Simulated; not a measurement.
# Calculated records

```json
{"subject": "Pb(111) film of 3 layers: lattice stability ahead of a resistivity run", "lattice_ang": [[3.4644, 0.0, 0.0], [-1.7322, 3.0002, -0.0], [0.0, -0.0, 35.2315]], "atoms": [["Pb", 0.0, 0.0, 0.1546], ["Pb", 0.3333, 0.6667, 0.2372], ["Pb", 0.6667, 0.3333, 0.3199]], "method": "DFT PBE, scalar-relativistic, plane waves, PAW", "program": "unnamed code", "settings_of_one_run": "cutoff 420 eV, 9×9×1 k-mesh, Methfessel-Paxton occupations, smearing width 0.2 eV, 3×3×1 q-mesh", "cost": "6 runs, 9.8 min in all on 4 threads of Arm Neoverse V1, shared host (the runs of this entry)", "notes": "Values taken over the cell’s volume include its vacuum. The program’s warnings: symmetry narrowed by fft grid and vibrations at or below zero. No spin–orbit coupling, which matters for Pb. The structure is a hand-built model. The structure was built by hand as an ordered model, and its stability against other phases was not tested.", "results": {"phonon_run_of_the_rows_without_a_label_of_their_own": "PBE, q 3×3×1, k 9×9×1", "softest_mode_on_the_q_mesh": "-22.8 cm⁻¹ at q = (-0.333, 0.333, 0)", "highest_frequency_solved_or_plainly_interpolated": "90.4 cm⁻¹"}}
```

[Logs are printed without paths, hosts, clocks, repeated set-up lines and the standing remarks that a program may print on its own settings, such as how far it seeks lower states.]

[Hosts, paths, dates, database ids (printed as entryN), source tags and the programs' standing remarks are cut or masked in the printed files.]
